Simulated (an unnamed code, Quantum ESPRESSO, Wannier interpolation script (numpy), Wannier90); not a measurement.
# Berry curvature and Hall response of 1 ML Cr on Rh(001), 1 substrate layers, part 2 of 3

Aim: the intrinsic anomalous Hall and Nernst conductivities of 1 ML Cr on Rh(001), 1 substrate layers, and how far they are converged.

Quantum ESPRESSO and Wannier90; PBE, plane waves, spinors with spin–orbit coupling; Wannier interpolation.

So far. Step 2 (SCF on spinors): The run ends ferromagnetic, in the typed pattern.

## (7) Check of the interpolation

Level of this step: PBE plane-wave DFT on spinors with spin-orbit coupling, PseudoDojo norm-conserving fully relativistic potentials; Wannier interpolation (Wannier90).

Before any sum the model is held against the path.

w.win

```
(the same file with)
geninterp = true
```

On the command line:

```sh
> OMP_NUM_THREADS=1 postw90.x w > geninterp.out
```

Output:

```text
[excerpt: banners, tables of k-points and intermediate centres left out]
                                    SYSTEM
                                    ------
                              Lattice Vectors (Ang)
                    a_1     2.683965   0.000000   0.000000
                    a_2     0.000000   2.683965   0.000000
                    a_3     0.000000   0.000000  15.809132
                   Unit Cell Volume:     113.88374  (Ang^3)
                        Reciprocal-Space Vectors (Ang^-1)
                    b_1     2.341009   0.000000   0.000000
                    b_2     0.000000   2.341009   0.000000
                    b_3     0.000000   0.000000   0.397440
 *----------------------------------------------------------------------------*
 |   Site       Fractional Coordinate          Cartesian Coordinate (Ang)     |
 +----------------------------------------------------------------------------+
 | rh   1   0.00000   0.00000   0.44278   |    0.00000   0.00000   7.00000    |
 | cr   1   0.50000   0.50000   0.55722   |    1.34198   1.34198   8.80913    |
 *----------------------------------------------------------------------------*
 *-------------------------------- POSTW90 -----------------------------------*
 |  Number of Wannier Functions               :                36             |
 |  Number of electrons per state             :                 1             |
 |  Scissor shift applied to conduction bands :             0.000             |
 |  Number of valence bands                   :       not defined             |
 |  Fermi energy (eV)                         :             0.000             |
 |  Output verbosity (1=low, 5=high)          :                 1             |
 |  Timing Level (1=low, 5=high)              :                 1             |
[... cut ...]
 *----------------------------------------------------------------------------*
 *----------------------------------------------------------------------------*
 *------------------------Generic Band Interpolation--------------------------*
 |  Compute Properties at given k-points      :                 T             |
 |  Calculate band gradients                  :                 F             |
 |  Write data into a single file             :                 T             |
 *----------------------------------------------------------------------------*
 *---------------------------------- K-MESH ----------------------------------*
 +----------------------------------------------------------------------------+
 |                    Distance to Nearest-Neighbour Shells                    |
 |                    ------------------------------------                    |
 |          Shell             Distance (Ang^-1)          Multiplicity         |
 |          -----             -----------------          ------------         |
 +----------------------------------------------------------------------------+
 | The b-vectors are chosen automatically                                     |
 | The following shells are used:                       1,  2                 |
 +----------------------------------------------------------------------------+
 |                        Shell   # Nearest-Neighbours                        |
 |                        -----   --------------------                        |
 |                          1               2                                 |
 |                          2               4                                 |
 +----------------------------------------------------------------------------+
 | Completeness relation is fully satisfied [Eq. (B1), PRB 56, 12847 (1997)]  |
 +----------------------------------------------------------------------------+
 |                  b_k Vectors (Ang^-1) and Weights (Ang^2)                  |
 |                  ----------------------------------------                  |
 |            No.         b_k(x)      b_k(y)      b_k(z)        w_b           |
 |            ---        --------------------------------     --------        |
 +----------------------------------------------------------------------------+
 |                           b_k Directions (Ang^-1)                          |
 |                           -----------------------                          |
 |            No.           x           y           z                         |
 |            ---        --------------------------------                     |
 +----------------------------------------------------------------------------+
 Reading restart information from file w.chk :
 written on   at 21:18:48 ... done
 *---------------------------------------------------------------------------*
 |                      Generic Band Interpolation routines                  |
 *---------------------------------------------------------------------------*
 |                                All done.                                  |
 *---------------------------------------------------------------------------*
 *===========================================================================*
 *===========================================================================*
 All done: postw90 exiting
```

Wannier model against the run's bands. The electronic bands at the labelled points (eV, zero at the Fermi level; # counts the bands kept):

```tsv
point	#12	#13	#14	#15	#16	#17	#18	#19
Γ	-0.93	-0.84	-0.58	-0.20	0.14	0.22	0.37	0.51
halfway	-1.03	-0.91	-0.84	-0.64	0.18	0.21	0.26	0.62
X	-1.12	-0.72	0.02	0.23	0.40	0.72	1.00	1.74
halfway	-0.84	-0.65	-0.12	-0.05	0.95	1.69	1.73	1.85
M	-0.12	0.73	0.99	1.56	1.59	1.60	1.67	3.26
halfway	-1.62	-1.07	-0.95	-0.87	-0.24	0.24	0.50	1.58
Γ	-0.93	-0.84	-0.58	-0.20	0.14	0.22	0.37	0.51
```

The same for DFT:

```tsv
point	#12	#13	#14	#15	#16	#17	#18	#19
Γ	-0.93	-0.84	-0.58	-0.20	0.14	0.22	0.37	0.51
X	-1.12	-0.72	0.01	0.23	0.40	0.70	0.99	1.64
M	-0.11	0.73	0.99	1.55	1.57	1.59	1.66	3.21
Γ	-0.93	-0.84	-0.58	-0.20	0.14	0.22	0.37	0.51
```

This step gave:

```
miss along the path near the Fermi energy, r.m.s.  : 0.0119 eV
miss along the path near the Fermi energy, largest : 0.0783 eV
```

## (8) Hall conductivity by postw90

postw90 sums the same curvature point by point at zero temperature, here on a coarse mesh as a check of size and sign.

w.win

```
(the same file with)
berry = true
berry_task = ahc
berry_kmesh = 60 60 1
berry_curv_adpt_kmesh = 3
berry_curv_adpt_kmesh_thresh = 200
fermi_energy_min = 0.4710
fermi_energy_max = 2.4710
fermi_energy_step = 0.1
```

On the command line:

```sh
> OMP_NUM_THREADS=1 mpirun -n 2 postw90.x w > ahc.out
```

Output:

```text
[excerpt: banners, tables of k-points and intermediate centres left out]
                                    SYSTEM
                                    ------
                              Lattice Vectors (Ang)
                    a_1     2.683965   0.000000   0.000000
                    a_2     0.000000   2.683965   0.000000
                    a_3     0.000000   0.000000  15.809132
                   Unit Cell Volume:     113.88374  (Ang^3)
                        Reciprocal-Space Vectors (Ang^-1)
                    b_1     2.341009   0.000000   0.000000
                    b_2     0.000000   2.341009   0.000000
                    b_3     0.000000   0.000000   0.397440
 *----------------------------------------------------------------------------*
 |   Site       Fractional Coordinate          Cartesian Coordinate (Ang)     |
 +----------------------------------------------------------------------------+
 | rh   1   0.00000   0.00000   0.44278   |    0.00000   0.00000   7.00000    |
 | cr   1   0.50000   0.50000   0.55722   |    1.34198   1.34198   8.80913    |
 *----------------------------------------------------------------------------*
 *-------------------------------- POSTW90 -----------------------------------*
 |  Number of Wannier Functions               :                36             |
 |  Number of electrons per state             :                 1             |
 |  Scissor shift applied to conduction bands :             0.000             |
 |  Number of valence bands                   :       not defined             |
 |  Fermi energy     :      21 steps from    0.471 to    2.471 eV             |
 |  Output verbosity (1=low, 5=high)          :                 1             |
 |  Timing Level (1=low, 5=high)              :                 1             |
[... cut ...]
 ==========     1.2631     0.4341  -640.3335
 Fermi energy (ev):    1.4710
  Points triggering refinement:    0( 0.00%)
 AHC (S/cm)       x          y          z
 ==========     1.2724     1.9620   -97.8496
 Fermi energy (ev):    1.5710
  Points triggering refinement:    0( 0.00%)
 AHC (S/cm)       x          y          z
 ==========     6.1936     0.1697    59.3077
 Fermi energy (ev):    1.6710
  Points triggering refinement:   20( 0.56%)
 AHC (S/cm)       x          y          z
 ==========    -0.3189     0.1387    69.1557
 Fermi energy (ev):    1.7710
  Points triggering refinement:    0( 0.00%)
 AHC (S/cm)       x          y          z
 ==========     1.4992    -0.6525  -437.6091
 Fermi energy (ev):    1.8710
  Points triggering refinement:   13( 0.36%)
 AHC (S/cm)       x          y          z
 ==========    -5.3518    -2.1601  -493.7663
 Fermi energy (ev):    1.9710
  Points triggering refinement:   24( 0.67%)
 AHC (S/cm)       x          y          z
 ==========    -0.1408     0.2351  -488.6694
 Fermi energy (ev):    2.0710
  Points triggering refinement:    0( 0.00%)
 AHC (S/cm)       x          y          z
 ==========     0.6645    -0.4343   -63.3235
 Fermi energy (ev):    2.1710
  Points triggering refinement:    0( 0.00%)
 AHC (S/cm)       x          y          z
 ==========     0.7982    -0.2047  -100.9700
 Fermi energy (ev):    2.2710
  Points triggering refinement:   12( 0.33%)
 AHC (S/cm)       x          y          z
 ==========    -0.0408    -0.1306  -148.8787
 Fermi energy (ev):    2.3710
  Points triggering refinement:    4( 0.11%)
 AHC (S/cm)       x          y          z
 ==========    -0.1533    -1.5016  -129.7842
 Fermi energy (ev):    2.4710
  Points triggering refinement:   13( 0.36%)
 AHC (S/cm)       x          y          z
 ==========    -7.0534     1.8563   -13.2443
 *===========================================================================*
 *===========================================================================*
 All done: postw90 exiting
```

T = 0 K, mesh [60, 60, 1]. Table of anomalous Hall conductivity, xy by shift of the Fermi energy, zero at the Fermi energy typed for the model:

```tsv
shift of the Fermi energy (eV)	anomalous Hall conductivity, xy (e²/h)
-1.000	3.43
-0.900	1.58
-0.800	0.908
-0.700	0.463
-0.600	-0.121
-0.500	-0.651
-0.400	0.326
-0.300	0.029
-0.200	-1.00
-0.100	-2.61
0.000	-0.399
0.100	0.242
0.200	0.282
0.300	-1.79
0.400	-2.02
0.500	-1.99
0.600	-0.258
0.700	-0.412
0.800	-0.608
0.900	-0.53
1.000	-0.054
```

The scan is centred on the Fermi energy typed for the model. At zero temperature and on this coarse mesh it is a rough check: at zero shift it gives -0.399 against -0.434 from the script's dense sum.

(Continued in part 3 of 3.)

[Logs and program files are shortened in this print: banners, set-up blocks, solver, clock and traceback lines can be left out without a mark of their own.]

[Logs are printed without paths, hosts, clocks, repeated set-up lines and the standing remarks that a program may print on its own settings, such as how far it seeks lower states.]

[Hosts, paths, dates, database ids (printed as entryN), source tags and the programs' standing remarks are cut or masked in the printed files.]

[Where a cell is said to come from a database of computed structures, the database is the Materials Project.]

[Lattice constants of own cells that a recipe calls measured were typed without a cited source.]

[This study's Quantum ESPRESSO runs used version 7.5.]
